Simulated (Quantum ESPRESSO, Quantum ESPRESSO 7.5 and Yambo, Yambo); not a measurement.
## SnS2 (1T monolayer): G0W0 with Yambo, start to end

Wanted: ground state, empty states, screening and self-energy for SnS2 (1T monolayer).

Main program and level: Quantum ESPRESSO 7.5 and Yambo 5.3.0; PBE and many-body steps on it, plane waves.

Report form: the programs' logs are mostly left out.

### Step 1. The starting structure

The cell holds 3 atoms: 1 Sn and 2 S. Cell: a = 3.705 Å, b = 3.705 Å, c = 15.000 Å, α = 90.0°, β = 90.0°, γ = 120.0°. Vacuum lies along c.

The structure was relaxed with PBE. The runs that relaxed it are not among those shown.

### Step 2. Ground state

This step: Quantum ESPRESSO 7.5; DFT, PBE with spin-orbit coupling, plane waves, norm-conserving pseudopotentials.

The ground-state density comes first.

Contents of pw.in:

```
&control
  calculation = 'scf'
  prefix = 'x'
  outdir = 'o'
  pseudo_dir = 'pseudo'
/
&system
  ibrav = 0
  nat = 3
  ntyp = 2
  ecutwfc = 84.0
  nbnd = 44
  force_symmorphic = .true.
  noncolin = .true.
  lspinorb = .true.
/
&electrons
  conv_thr = 1e-10
  electron_maxstep = 80
  mixing_beta = 0.5
/
ATOMIC_SPECIES
  Sn 118.71 Sn.upf
  S 32.06 S.upf
CELL_PARAMETERS angstrom
  3.7049653027 -0.0000000002 0.0000000000
  -1.8524826512 3.2085940724 0.0000000000
  0.0000000000 0.0000000000 15.0000000000
ATOMIC_POSITIONS crystal
  Sn 0.0000000000 0.0000000000 0.5000000000
  S 0.3333333333 0.6666666667 0.5986856542
  S 0.6666666667 0.3333333333 0.4013143458
K_POINTS automatic
  9 9 1 0 0 0
```

Command:

```bash
> OMP_NUM_THREADS=1 mpirun -n 8 pw.x -nk 8 -in pw.in > pw.out
```

Elapsed: 2.4 min, on 8 MPI ranks of Arm Neoverse N1, shared host; peak memory 2.6 GiB; 19 min of CPU time.

This step gave:

| Property | Result |
| --- | --- |
| total energy | -6630.1838 eV |
| gap | 1.631 eV |
| k of the valence top | 0, 0.1111, 0 |
| k of the conduction bottom | 0, 0.4444, 0 |
| least direct gap | 1.846 eV |

The gap is indirect, with the least direct gap 0.22 eV higher.

### Step 3. Bands along the symmetry lines

Levels along a band path, at the cheap level, show where the edges lie and whether the meshes to come will hold them.

Contents of pw.in:

```
&control
  calculation = 'bands'
  prefix = 'x'
  outdir = 'o'
  pseudo_dir = 'pseudo'
/
&system
  ibrav = 0
  nat = 3
  ntyp = 2
  ecutwfc = 84.0
  nbnd = 46
  force_symmorphic = .true.
  noncolin = .true.
  lspinorb = .true.
/
&electrons
  conv_thr = 1e-9
  electron_maxstep = 80
  diago_full_acc = .true.
  diago_thr_init = 5e-6
/
ATOMIC_SPECIES
  Sn 118.71 Sn.upf
  S 32.06 S.upf
CELL_PARAMETERS angstrom
  3.7049653027 -0.0000000002 0.0000000000
  -1.8524826512 3.2085940724 0.0000000000
  0.0000000000 0.0000000000 15.0000000000
ATOMIC_POSITIONS crystal
  Sn 0.0000000000 0.0000000000 0.5000000000
  S 0.3333333333 0.6666666667 0.5986856542
  S 0.6666666667 0.3333333333 0.4013143458
K_POINTS crystal
  25
  0.00000000 0.00000000 0.00000000 1
  0.06250000 0.00000000 0.00000000 1
  0.12500000 0.00000000 0.00000000 1
  0.18750000 0.00000000 0.00000000 1
  0.25000000 0.00000000 0.00000000 1
  0.31250000 0.00000000 0.00000000 1
  0.37500000 0.00000000 0.00000000 1
  0.43750000 0.00000000 0.00000000 1
  0.50000000 0.00000000 0.00000000 1
  0.47916667 0.04166667 0.00000000 1
  0.45833333 0.08333333 0.00000000 1
  0.43750000 0.12500000 0.00000000 1
  0.41666666 0.16666666 0.00000000 1
  0.39583333 0.20833333 0.00000000 1
  0.37500000 0.25000000 0.00000000 1
  0.35416666 0.29166666 0.00000000 1
  0.33333333 0.33333333 0.00000000 1
  0.29166666 0.29166666 0.00000000 1
  0.25000000 0.25000000 0.00000000 1
  0.20833333 0.20833333 0.00000000 1
  0.16666666 0.16666666 0.00000000 1
  0.12500000 0.12500000 0.00000000 1
  0.08333333 0.08333333 0.00000000 1
  0.04166667 0.04166667 0.00000000 1
  0.00000000 0.00000000 0.00000000 1
```

Wall time 83 s (8 MPI ranks); peak memory 2 GiB; 11 min of CPU time.

Numbers from this step:

| Quantity | Value |
| --- | --- |
| gap | 1.568 eV |
| k of the valence top | 0.125, 0, 0 |
| k of the conduction bottom | 0.5, 0, 0 |
| least direct gap | 1.800 eV |

The gap is 1.568 eV, −0.063 eV from the run before at this level.

The electronic bands at the labelled points (eV, zero at the top of the highest filled band):

```
  point  band 31  band 32  band 33  band 34  band 35  band 36  band 37  band 38
      Γ    -0.13    -0.13    -0.08    -0.08     2.30     2.30     3.76     3.76
halfway    -0.51    -0.51    -0.06    -0.06     2.53     2.53     4.85     4.85
      M    -0.43    -0.43    -0.23    -0.23     1.57     1.57     4.78     4.78
halfway    -0.65    -0.65    -0.39    -0.39     2.30     2.30     5.75     5.75
      K    -0.57    -0.57    -0.56    -0.56     2.64     2.64     6.05     6.05
halfway    -0.74    -0.74    -0.27    -0.27     2.81     2.81     5.45     5.45
      Γ    -0.13    -0.13    -0.08    -0.08     2.30     2.30     3.76     3.76
```

### Step 4. Empty states on the mesh, 6×6×1 mesh, 316 bands

The sums over transitions need many empty states on a uniform mesh; this step solves for them.

Contents of pw.in:

```
&control
  calculation = 'nscf'
  prefix = 'x'
  outdir = 'o'
  pseudo_dir = 'pseudo'
/
&system
  ibrav = 0
  nat = 3
  ntyp = 2
  ecutwfc = 84.0
  nbnd = 316
  force_symmorphic = .true.
  noncolin = .true.
  lspinorb = .true.
/
&electrons
  conv_thr = 1e-9
  electron_maxstep = 80
  diago_full_acc = .true.
  diago_thr_init = 5e-6
/
ATOMIC_SPECIES
  Sn 118.71 Sn.upf
  S 32.06 S.upf
CELL_PARAMETERS angstrom
  3.7049653027 -0.0000000002 0.0000000000
  -1.8524826512 3.2085940724 0.0000000000
  0.0000000000 0.0000000000 15.0000000000
ATOMIC_POSITIONS crystal
  Sn 0.0000000000 0.0000000000 0.5000000000
  S 0.3333333333 0.6666666667 0.5986856542
  S 0.6666666667 0.3333333333 0.4013143458
K_POINTS automatic
  6 6 1 0 0 0
```

Command:

```bash
> OMP_NUM_THREADS=1 mpirun -n 8 pw.x -nk 4 -in pw.in > pw.out
```

Wall time 5.1 min (8 MPI ranks); peak memory 3.8 GiB; 41 min of CPU time.

Numbers from this step:

* gap: 1.568 eV
* k of the valence top: 0, 0.1667, 0
* k of the conduction bottom: 0, -0.5, 0
* least direct gap: 1.800 eV
* k points computed: 7
* lowest point of the top converged band, above the valence top: 49.13 eV

On this mesh the gap is 1.568 eV.

### Step 5. Conversion and set-up

This step: Yambo 5.3.0; conversion and set-up on PBE with spin-orbit coupling, plane waves, norm-conserving pseudopotentials.

The states are converted to the many-body program's format and the q mesh is built.

Command:

```bash
> (cd o/x.save; p2y > p2y.log; mv SAVE ../..); yambo > setup.log
```

### Step 6. Screening and self-energy, 6×6×1 mesh, 316 bands, screening to 142.9 eV

Now the one-shot GW correction: screening in the RPA, then the self-energy of the levels asked for.

This step: G0W0 on PBE with spin-orbit coupling, plane waves, norm-conserving pseudopotentials.

Contents of gw3.in:

```
HF_and_locXC
gw0
dyson
ppa
em1d
rim_cut
rim_w
RandQpts= 3000000
RandGvec= 100 RL
CUTGeo= "slab z"
RandGvecW= 9 RL
EXXRLvcs= 84 Ry
VXCRLvcs= 336 Ry
Chimod= "HARTREE"
% BndsRnXp
 1 | 316 |
%
NGsBlkXp= 10.5 Ry
% LongDrXp
 1 | 1 | 0 |
%
% GbndRnge
 1 | 316 |
%
DysSolver= "n"
ExtendOut
PPAPntXp= 27.21138 eV
% QPkrange
 2 | 2 | 31 | 38 |
 4 | 4 | 31 | 38 |
 1 | 1 | 31 | 38 |
%
```

Command:

```bash
> OMP_NUM_THREADS=1 mpirun -n 8 yambo -F gw3.in -J gw3 -C gw3 > gw3.log
```

This step gave:

| Item | Value |
| --- | --- |
| G0W0 gap on the points computed | 3.094 eV |
| starting gap on the mesh | 1.568 eV |
| k of the valence top | 0, 0.1667, 0 |
| k of the conduction bottom | 0, -0.5, 0 |
| least direct G0W0 gap on the computed points | 3.371 eV |
| Z at the valence top | 0.7543 |
| Z at the conduction bottom | 0.7815 |

The gap on the mesh goes from 1.57 eV to 3.09 eV, a correction of +1.53 eV. The start differs from the 1.63 eV found before because the two sample other k points.

Limits: finite bands, cutoff and mesh. v1 is the top filled band, c1 the lowest empty one. Levels before and after the correction, in eV, zero at the valence-band top of each column:

```
           conduction bottom  valence top
Kohn-Sham               1.57         0.00
     G0W0               3.09         0.00
```

```
                       level  energy (eV)
Kohn-Sham     (0 0.167 0) v3       -0.613
Kohn-Sham  (0 0.167 0) v2-v1        0.000
Kohn-Sham  (0 0.167 0) c1-c2        2.839
Kohn-Sham     (0 0.167 0) c3        4.587
Kohn-Sham      (0 -0.5 0) v3       -0.434
Kohn-Sham   (0 -0.5 0) v2-v1       -0.233
Kohn-Sham   (0 -0.5 0) c1-c2        1.568
Kohn-Sham      (0 -0.5 0) c3        4.775
     G0W0     (0 0.167 0) v3       -0.825
     G0W0  (0 0.167 0) v2-v1        0.000
     G0W0  (0 0.167 0) c1-c2        4.465
     G0W0     (0 0.167 0) c3        6.097
     G0W0      (0 -0.5 0) v3       -0.600
     G0W0   (0 -0.5 0) v2-v1       -0.277
     G0W0   (0 -0.5 0) c1-c2        3.094
     G0W0      (0 -0.5 0) c3        6.277
```

### Step 7. Where the time went

Times are wall times on the hardware named with each run, good to a factor of about two.

```
                          step     time  memory (GiB)
                  ground state  2.4 min           2.6
bands along the symmetry lines     83 s           2.0
      empty states on the mesh  5.1 min           3.8
```

### Step 8. Summary of results

- PBE gap: 1.57 eV, indirect
- G0W0 gap on the mesh: 3.09 eV
- GW settings: 6×6×1 mesh, 316 bands, screening to 142.9 eV, Godby-Needs plasmon pole
- known limits: not at the basis limit

G0W0 moves the gap on the mesh from 1.57 eV to 3.09 eV (+1.53 eV), with Z of 0.75 and 0.78 at the edges. Only 3 of the mesh's irreducible points were corrected, so a valley elsewhere could overtake. The dearest step here is «screening and self-energy». Bands and cutoff are finite, so the gap is not at the basis limit. The miss can reach some tenths of an eV and take either sign; the mesh is an error of its own. In the G0W0 run levels were corrected at 3 k points alone, so a gap called «on the mesh» is the least over those, and an edge elsewhere would be missed.

[Paths, hosts, dates, memory and timing lines, banners, echoed tables and standing remarks are left out of the program output.]

[Logs are printed without paths, hosts, clocks, repeated set-up lines and the standing remarks that a program may print on its own settings, such as how far it seeks lower states.]

[Runs of the session that timed out or met a known fault of the program may be left out.]

[Hosts, paths, dates, database ids (printed as entryN), source tags and the programs' standing remarks are cut or masked in the printed files.]
